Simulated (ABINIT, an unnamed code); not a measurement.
# Calculated records

```xyz
5
Lattice="4.611 0.000 0.000 0.000 4.611 0.000 0.000 0.000 4.611" Properties=species:S:1:pos:R:3 pbc="T T T" subject="Li3SI (Pm-3m): Raman and infrared activity" method="DFT LDA, scalar-relativistic, plane waves, PseudoDojo norm-conserving pseudopotentials" program="ABINIT 10.8.3" settings_of_one_run="cutoff 33 Ha, 4×4×4 k-mesh, nonlocal form Legendre, fixed occupations, q point (0, 0, 0), field response on, Raman on, tolvrs 1.00e-10" notes="The structure was built from a prototype and need not be the compound’s stable phase. The program’s warnings: input ival=0 not equal disk file ival=11
. These are harmonic frequencies at zero temperature: anharmonic shifts and linewidths and thermal expansion are left out. Spin-orbit coupling is left out, which can matter for the heavy elements here." space_group_after_relaxation="Pm-3m" volume_per_atom="19.6 Å³" highest_optical_zone_centre_mode_no_lo_to_term="524.6 cm⁻¹" lowest_optical_zone_centre_mode="-46.1 cm⁻¹" mean_high_frequency_dielectric_constant="4.57" largest_born_charge_in_size_third_of_the_trace="2.08 e"
I     0.000    0.000    0.000
S     2.305    2.305    2.305
Li    2.305    2.305    0.000
Li    2.305    0.000    2.305
Li    0.000    2.305    2.305
```

Measured cost of this study's runs, whether or not they are used above (LDA, Li3SI, 5 atoms, k-mesh 4×4×4), on shared hosts:

| program | run | cutoff | hardware | runs | wall time |
| --- | --- | --- | --- | --- | --- |
| unnamed code | SCF | 898 eV | 4 threads of Intel Xeon at 2.70GHz | 1 | 1.4 s |
| unnamed code | cell relaxation | 898 eV | 4 threads of Intel Xeon at 2.70GHz | 2 | 2.6 to 10 s each |

Each time is that of one step. Some steps read the files of earlier runs, which need not all be listed here.

[Host names and launcher messages were left out of these logs when they were recorded.]

[Logs are printed without paths, hosts, clocks, repeated set-up lines and the standing remarks that a program may print on its own settings, such as how far it seeks lower states.]

[Hosts, paths, dates, database ids (printed as entryN), source tags and the programs' standing remarks are cut or masked in the printed files.]
